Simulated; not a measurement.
# A GaAs/AlAs heterostructure: alignment and tunnelling, part 4 of 5

Is the second crystal in GaAs/AlAs a barrier for electrons, for holes, or both? The lead is GaAs zinc blende(001) and the layer set into it AlAs zinc blende(001), on a common net of side 4.052 Å (-0.3 % and +0.0 % against typed lattice constants near PBE's). Layer spacings come from each crystal relaxed along the normal on that net, and the joins take bond lengths estimated from both crystals. The first steps treat the bulk crystals alone. PBEsol has lattice constants of its own, so the true strain differs. A measured valence offset exists (0.57 eV, GaAs higher) and is compared at the end.

PBEsol DFT, plane waves, PAW files (the session's first sound run).

So far. Step 9 (T(E) of the stack, stack GaAs 12 / AlAs 8, barrier …): At the listed wavevectors the lead's channels close after -0.22 eV and open again at +0.08 eV (grid energies). At +0.28 eV, 0.2 eV over the upper of these grid energies, the mean transmission is 0.30, and at -0.42 eV it is 0.48. In the worse lead the potential repeats within 1.1 meV, which the program lets pass. Step 11 (Aligning the bands): The valence offset is -0.50 eV.

### 13. Relaxation

This step: PBEsol DFT, plane waves, PAW files.

The stack is relaxed at a fixed cell, since the spacings at the joins were only estimated. The total length stays as laid. The atoms in the middle of the lead are held.

Contents of input.yaml:

```yaml
crystal:
  lattice:
    - [4.052, 0.0, 0.0]
    - [0.0, 4.052, 0.0]
    - [0.0, 0.0, 27.9828976907]
  atoms:
    - { symbol: As, position: [0.5, 0.0, 0.0] }
    - { symbol: Ga, position: [0.5, 0.5, 0.0498974901] }
    - { symbol: As, position: [0.0, 0.5, 0.0997949803] }
    - { symbol: Ga, position: [0.0, 0.0, 0.1496924704] }
    - { symbol: As, position: [0.5, 0.0, 0.1995899606] }
    - { symbol: Ga, position: [0.5, 0.5, 0.2494874507] }
    - { symbol: As, position: [0.0, 0.5, 0.2993849409] }
    - { symbol: Ga, position: [0.0, 0.0, 0.349282431] }
    - { symbol: As, position: [0.5, 0.0, 0.3991799212] }
    - { symbol: Ga, position: [0.5, 0.5, 0.4490774113] }
    - { symbol: As, position: [0.0, 0.5, 0.4989749014] }
    - { symbol: Ga, position: [0.0, 0.0, 0.5488723916] }
    - { symbol: As, position: [0.5, 0.0, 0.5992118622] }
    - { symbol: Al, position: [0.5, 0.5, 0.6493657663] }
    - { symbol: As, position: [0.0, 0.5, 0.6995196704] }
    - { symbol: Al, position: [0.0, 0.0, 0.7496735745] }
    - { symbol: As, position: [0.5, 0.0, 0.7998274785] }
    - { symbol: Al, position: [0.5, 0.5, 0.8499813826] }
    - { symbol: As, position: [0.0, 0.5, 0.9001352867] }
    - { symbol: Al, position: [0.0, 0.0, 0.9502891908] }
kpoints:
  mp_grid: { grid: [6, 6, 1] }
scf:
  occupations: { method: fixed }
  max_iter: 120
hamiltonian:
  xc: pbesol
output:
  eigenvalues: false
  forces: true
relax:
  f_tol: 0.03
  max_steps: 40
  constraints: [{ sites: [2, 3, 4, 5, 6, 7, 8, 9] }]
```

The run is started by

```
$ dft run input.yaml --threads 4 --pin off --max-ram 16384MiB --backend cpu --events-out ev --progress --plain --runs-dir out
```

Numbers of over 12 decimals in the logs are rounded to 6 here.

The log of the run:

```text
settings of this run that can trade accuracy for cost: output.eigenvalues: false. Do not mix this run's numbers with those of runs without the same settings; the input reference describes each key
[...]
Crystal: 20 atoms, lattice volume = 459.443 Å³
Basis set: ecut = 420 eV, 9021 PW (Γ), exchange–correlation on 60×60×384 points (8 copies of the dense FFT grid, shifted against one another)
Bands: 144, of which v1, the nominal top of the filled ones, is band 120 counted from 1 (119 counted from 0)
Symmetry: 4 space group operations
[...]
k-points: 16 of 36
[...]
SCF iter   1: F=—  HF=-72694.842627 eV  |F-HF|=—  |Δ(HF+E_count)|=         —  Δρ=3.03e-3  dr2=7.74e-2  ethr=1.77e-3  ⟨swp⟩=4.8  Hψ=6882  notcnv=0  defer=307
[...]
SCF iter   6: F=-72694.812984 eV  HF=-72694.812994 eV  |F-HF|=1.06e-5  |Δ(HF+E_count)|=   8.65e-5  Δρ=5.71e-5  dr2=1.37e-5  ethr=9.37e-9  ⟨swp⟩=4.0  Hψ=8128  notcnv=0
SCF 1 converged in 6 iterations: F = -72694.812984 eV  dr2 = 1.37e-5
[...]
relax step   1: F+E_penalty+E_count = -72694.81298364 eV  Δ(F+E_penalty+E_count) = +0.000e0 eV  max|allowed force component| = 5.264e-2 eV/Å  Δτ_max = 0.0000 Å  (6 SCF iters, dr2 threshold 2.25e-5 eV, accepted)
[...]
SCF iter   6: F=-72694.813532 eV  HF=-72694.813532 eV  |F-HF|=1.32e-8  |Δ(HF+E_count)|=   5.00e-8  Δρ=2.87e-6  dr2=6.19e-8  ethr=4.17e-11  ⟨swp⟩=3.0  Hψ=8059  notcnv=0
SCF 2 converged in 6 iterations: F = -72694.813532 eV  dr2 = 6.19e-8
[...]
relax step   2: F+E_penalty+E_count = -72694.81353202 eV  Δ(F+E_penalty+E_count) = -5.484e-4 eV  max|allowed force component| = 1.056e-2 eV/Å  Δτ_max = 0.0150 Å  (6 SCF iters, accepted)
SCF converged after 6 iterations
Free energy (F): -72694.813532 eV
[...]
Internal energy: -72694.813532 eV  (E = F + TS)
E sigma→0 (E₀):  -72694.813532 eV
Fermi energy:    7.238845 eV
[...]
--- Forces (eV/Å), atoms counted from 1 ---
  atom   1  As     0.00000000     0.00000000     0.00050518
  atom   2  Ga    -0.00000000     0.00000000    -0.00883804
  atom   3  As     0.00000000     0.00000000     0.00250742
  atom   4  Ga    -0.00000000     0.00000000    -0.00255429
  atom   5  As    -0.00000000     0.00000000    -0.00168129
  atom   6  Ga     0.00000000     0.00000000     0.00024781
  atom   7  As     0.00000000     0.00000000     0.00003855
  atom   8  Ga    -0.00000000     0.00000000    -0.00034509
  atom   9  As     0.00000000     0.00000000     0.00213068
  atom  10  Ga     0.00000000     0.00000000     0.00774313
  atom  11  As    -0.00000000     0.00000000    -0.00419620
  atom  12  Ga    -0.00000000     0.00000000    -0.00940686
  atom  13  As    -0.00000000     0.00000000    -0.00002353
  atom  14  Al     0.00000000     0.00000000     0.00938651
  atom  15  As    -0.00000000     0.00000000    -0.00016551
  atom  16  Al    -0.00000000     0.00000000    -0.00151578
  atom  17  As    -0.00000000     0.00000000    -0.00135935
  atom  18  Al    -0.00000000     0.00000000    -0.00328193
  atom  19  As     0.00000000     0.00000000     0.00026039
  atom  20  Al     0.00000000     0.00000000     0.01055506
  max |Σ_I F_I| component: 6.87e-6 eV/Å
--- Relaxed structure (2 steps of the walk, 2 accepted, 0 SCFs on fresh bases) ---
  F+E_penalty+E_count = -72694.81353202 eV   max|allowed force component| = 1.056e-2 eV/Å
  atoms:
    - { symbol: As, position: [0.500000, 0.0, -0.000250228] }
    - { symbol: Ga, position: [0.500000, 0.500000, 0.049891] }
    - { symbol: As, position: [0.0, 0.500000, 0.099795] }
    - { symbol: Ga, position: [0.0, 0.0, 0.149692] }
    - { symbol: As, position: [0.500000, 0.0, 0.199590] }
    - { symbol: Ga, position: [0.500000, 0.500000, 0.249487] }
    - { symbol: As, position: [0.0, 0.500000, 0.299385] }
    - { symbol: Ga, position: [0.0, 0.0, 0.349282431] }
    - { symbol: As, position: [0.500000, 0.0, 0.399180] }
    - { symbol: Ga, position: [0.500000, 0.500000, 0.4490774113] }
    - { symbol: As, position: [0, 0.500000, 0.499003] }
    - { symbol: Ga, position: [0, 0.0, 0.548933] }
    - { symbol: As, position: [0.500000, 0.0, 0.599000] }
    - { symbol: Al, position: [0.500000, 0.500000, 0.648925] }
    - { symbol: As, position: [-5.249251209150773e-19, 0.500000, 0.699063] }
    - { symbol: Al, position: [-5.207594103942592e-19, 0.0, 0.749221] }
    - { symbol: As, position: [0.500000, 0.0, 0.799374] }
    - { symbol: Al, position: [0.500000, 0.500000, 0.849520] }
    - { symbol: As, position: [-5.60490678975209e-19, 0.500000, 0.899648] }
    - { symbol: Al, position: [-6.159499125466459e-19, 0.0, 0.949754] }
[...]
```

It took 45 s on 4 threads of Arm Neoverse V1, shared host; peak memory 1.8 GiB; 2.9 min of CPU time.

The steps of the relaxation:

```
step  energy less that of the first step (eV)  largest force component (eV/Å)
   1                                   0.0000                          0.0526
   2                                  -0.0005                          0.0106
```

The run keeps the 4 symmetry operations that it works with, so distortions that break them were not tested.

The atoms that moved most (Å):

```
atom     dx     dy      dz  length
Al20  0.000  0.000  -0.015   0.015
As19  0.000  0.000  -0.014   0.014
Al18  0.000  0.000  -0.013   0.013
As15  0.000  0.000  -0.013   0.013
As17  0.000  0.000  -0.013   0.013
Al16  0.000  0.000  -0.013   0.013
Al14  0.000  0.000  -0.012   0.012
 As1  0.000  0.000  -0.007   0.007
```

Numbers from this step:

```yaml
free_energy: -72694.8135 eV
fermi_energy: 7.239 eV
```

The largest force component on a free atom ends at 0.011 eV/Å.

### 14. T(E) with relaxed joins, stack GaAs 12 / AlAs 8, barrier thickness 11.22 Å

This step: PBEsol DFT, plane waves, PAW files; ballistic transmission by layer matching, the first crystal as both leads.

T(E) again on the relaxed positions.

Contents of input.yaml:

```yaml
crystal:
  lattice:
    - [4.052, 0.0, 0.0]
    - [0.0, 4.052, 0.0]
    - [0.0, 0.0, 27.9828976907]
  atoms:
    - { symbol: As, position: [0.5, 0.0, -0.0002502278] }
    - { symbol: Ga, position: [0.5, 0.5, 0.0498906509] }
    - { symbol: As, position: [0.0, 0.5, 0.0997949803] }
    - { symbol: Ga, position: [0.0, 0.0, 0.1496924704] }
    - { symbol: As, position: [0.5, 0.0, 0.1995899606] }
    - { symbol: Ga, position: [0.5, 0.5, 0.2494874507] }
    - { symbol: As, position: [0.0, 0.5, 0.2993849409] }
    - { symbol: Ga, position: [0.0, 0.0, 0.349282431] }
    - { symbol: As, position: [0.5, 0.0, 0.3991799212] }
    - { symbol: Ga, position: [0.5, 0.5, 0.4490774113] }
    - { symbol: As, position: [0.0, 0.5, 0.4990034748] }
    - { symbol: Ga, position: [0.0, 0.0, 0.5489326557] }
    - { symbol: As, position: [0.5, 0.0, 0.5990002222] }
    - { symbol: Al, position: [0.5, 0.5, 0.6489254419] }
    - { symbol: As, position: [0.0, 0.5, 0.699063242] }
    - { symbol: Al, position: [0.0, 0.0, 0.7492207683] }
    - { symbol: As, position: [0.5, 0.0, 0.7993742179] }
    - { symbol: Al, position: [0.5, 0.5, 0.8495200363] }
    - { symbol: As, position: [0.0, 0.5, 0.8996479337] }
    - { symbol: Al, position: [0.0, 0.0, 0.9497536154] }
kpoints:
  mp_grid: { grid: [6, 6, 1] }
scf:
  occupations: { method: fermi_dirac, width: 0.02585 }
  max_iter: 120
hamiltonian:
  xc: pbesol
output:
  eigenvalues: true
  transmission:
    leads: [[5, 7]]
    kpoints: [[0.0, 0.0]]
    e_range: [-1.62, 2.08]
    de: 0.05
  write_potential: true
  write_density: true
  volumetric_format: npy
checkpoint:
  write: relaxed.run
  compress: false
  write_wavefunctions: false
```

The log of the run:

```text
[...]
Crystal: 20 atoms, lattice volume = 459.443 Å³
Basis set: ecut = 420 eV, 9021 PW (Γ)
Bands: 144, of which v1, the nominal top of the filled ones, is band 120 counted from 1 (119 counted from 0)
Symmetry: 4 space group operations
[...]
k-points: 16 of 36
[...]
SCF iter   1: F=—  HF=-72694.842710 eV  |F-HF|=—  |Δ(HF+E_count)|=         —  Δρ=3.00e-3  dr2=7.68e-2  ethr=1.77e-3  ⟨swp⟩=5.9  Hψ=8426  notcnv=0  defer=34
[...]
SCF iter   9: F=-72694.813483 eV  HF=-72694.813483 eV  |F-HF|=5.30e-9  |Δ(HF+E_count)|=   8.04e-8  Δρ=1.05e-6  dr2=1.54e-8  ethr=4.17e-11  ⟨swp⟩=8.7  Hψ=9107  notcnv=0
SCF 1 converged in 9 iterations: F = -72694.813483 eV  dr2 = 1.54e-8
[...]
transmission: 4 of 35 steps passed
transmission: 12 of 35 steps passed
[...]
transmission: 35 of 35 steps passed
SCF converged after 9 iterations
Free energy (F): -72694.813483 eV
[...]
Internal energy: -72694.813483 eV  (E = F + TS)
E sigma→0 (E₀):  -72694.813483 eV
Entropy (-TS):   -0.000000 eV (-0.000 meV/atom)
Fermi energy:    7.620553 eV
[...]
--- Band table (eV; the first three rows and the last of 16) ---
  k-point 0: bands = [... 116 lower, 6.7483, 7.1697, 7.1698, 7.2388, 7.9988, 8.2928, 8.5234, 8.5988, ... 20 higher]
  k-point 1: bands = [... 116 lower, 6.7195, 6.8877, 6.9131, 7.0626, 8.7197, 8.9610, 8.9854, 8.9916, ... 20 higher]
  k-point 2: bands = [... 116 lower, 6.3614, 6.4175, 6.5221, 6.6780, 8.6024, 8.6922, 9.1155, 9.1915, ... 20 higher]
  k-point 15: bands = [... 116 lower, 4.7569, 4.7589, 4.7679, 4.7679, 8.4817, 8.5124, 9.0380, 9.0384, ... 20 higher]
--- Transmission ---
  basis      : 145 plane waves across, 35 finite elements along
  points     : 1, as listed
[...]
crystal 0  : Ga1As1, at the sites [5, 7], period 2.7926 Å, over 18.15 Å; its Hamiltonian steps by up to 1.3 meV
[...]
channels       : 0.000000e0 a spin
[...]
slowest decay  : 0.0134 /Å at (0.0000, 0.0000)
  junction   : crystal 0 to crystal 0, 9.07 to 34.27 Å
    transmission   : 0.000000e0 a spin
[...]
```

Run time: 50 s. Hardware: 4 threads; peak memory 1.9 GiB.

This step gave:

| Item | Value |
| --- | --- |
| Fermi energy | 7.621 eV |
| potential step in the lower lead | 1.3 meV |

One spin. Transmission, mean over the listed wavevectors against energy, zero at the Fermi level:

```
energy (eV)  transmission, mean over the listed wavevectors
      -1.62                                            2.76
      -1.47                                            2.73
      -1.37                                            2.71
      -1.22                                            2.62
      -1.12                                            2.43
      -0.97                                            1.92
      -0.87                                            1.50
      -0.72                                           0.984
      -0.62                                           0.747
      -0.47                                           0.525
      -0.32                                           0.397
      -0.22                                           0.279
      -0.07                                               0
      -0.02                                               0
       0.03                                               0
       0.18                                           0.255
       0.28                                           0.301
       0.43                                           0.345
       0.53                                           0.382
       0.63                                           0.562
       0.68                                           0.114
       0.78                                           0.313
       0.93                                            1.07
       1.08                                           0.943
       1.18                                            1.36
       1.33                                            1.58
       1.43                                            1.83
       1.58                                            2.13
       1.68                                            2.23
       1.78                                            2.25
       1.83                                            2.23
       1.93                                            2.09
       2.08                                            1.27
```

At the listed wavevectors the lead's channels close after -0.22 eV and open again at +0.08 eV (grid energies). At +0.28 eV, 0.2 eV over the upper of these grid energies, the mean transmission is 0.30, and at -0.42 eV it is 0.48. In the worse lead the potential repeats within 1.3 meV, which the program lets pass.

### 15. Band offsets on the relaxed joins

This step: Band offsets by the line-up of averaged potentials, PBEsol DFT, plane waves, PAW files.

The spacings at the joins set the interface dipole, so the alignment is repeated on the relaxed stack.

Contents of align.yaml:

```yaml
offset:
  left: { bulk: { run: GaAs.run }, window: [4.893, 10.478], period: 2.7926 }
  right: { bulk: { run: AlAs.run }, window: [19.804, 23.543], period: 2.8069 }
  interface: { run: relaxed.run, axis: 3 }
```

The run is started by

```
$ dft align-bands align.yaml -- --threads 4 --pin off
```

The log of the run:

```text
valence offset -0.502 eV, conduction offset +0.493 eV (right less left)
[...]
line-up +0.1619 eV
```

Run time: 0.09 s. Hardware: 4 threads.

Numbers from this step:

| Quantity | Value |
| --- | --- |
| valence-band offset | -0.5018 eV |
| conduction-band offset | 0.4927 eV |
| line-up of the mean potentials | 0.1619 eV |
| climb of the potential across the left window | 8.59e-4 eV |
| climb of the potential across the right window | -0.004477 eV |

The valence offset is -0.50 eV. Inside the windows the averaged potential varies by 0.0048 eV at most, within the program's limit of 0.03 eV. By hand: the valence edge lies +1.836 eV from the mean potential in the first crystal and +1.173 eV in the second, and the means differ by +0.162 eV across the join, so the offset is (+1.173) − (+1.836) + (+0.162) = -0.502 eV.

(Continued in part 5 of 5.)

[Logs are printed without paths, hosts, clocks, repeated set-up lines and the standing remarks that a program may print on its own settings, such as how far it seeks lower states.]

[Hosts, paths, dates, database ids (printed as entryN), source tags and the programs' standing remarks are cut or masked in the printed files.]
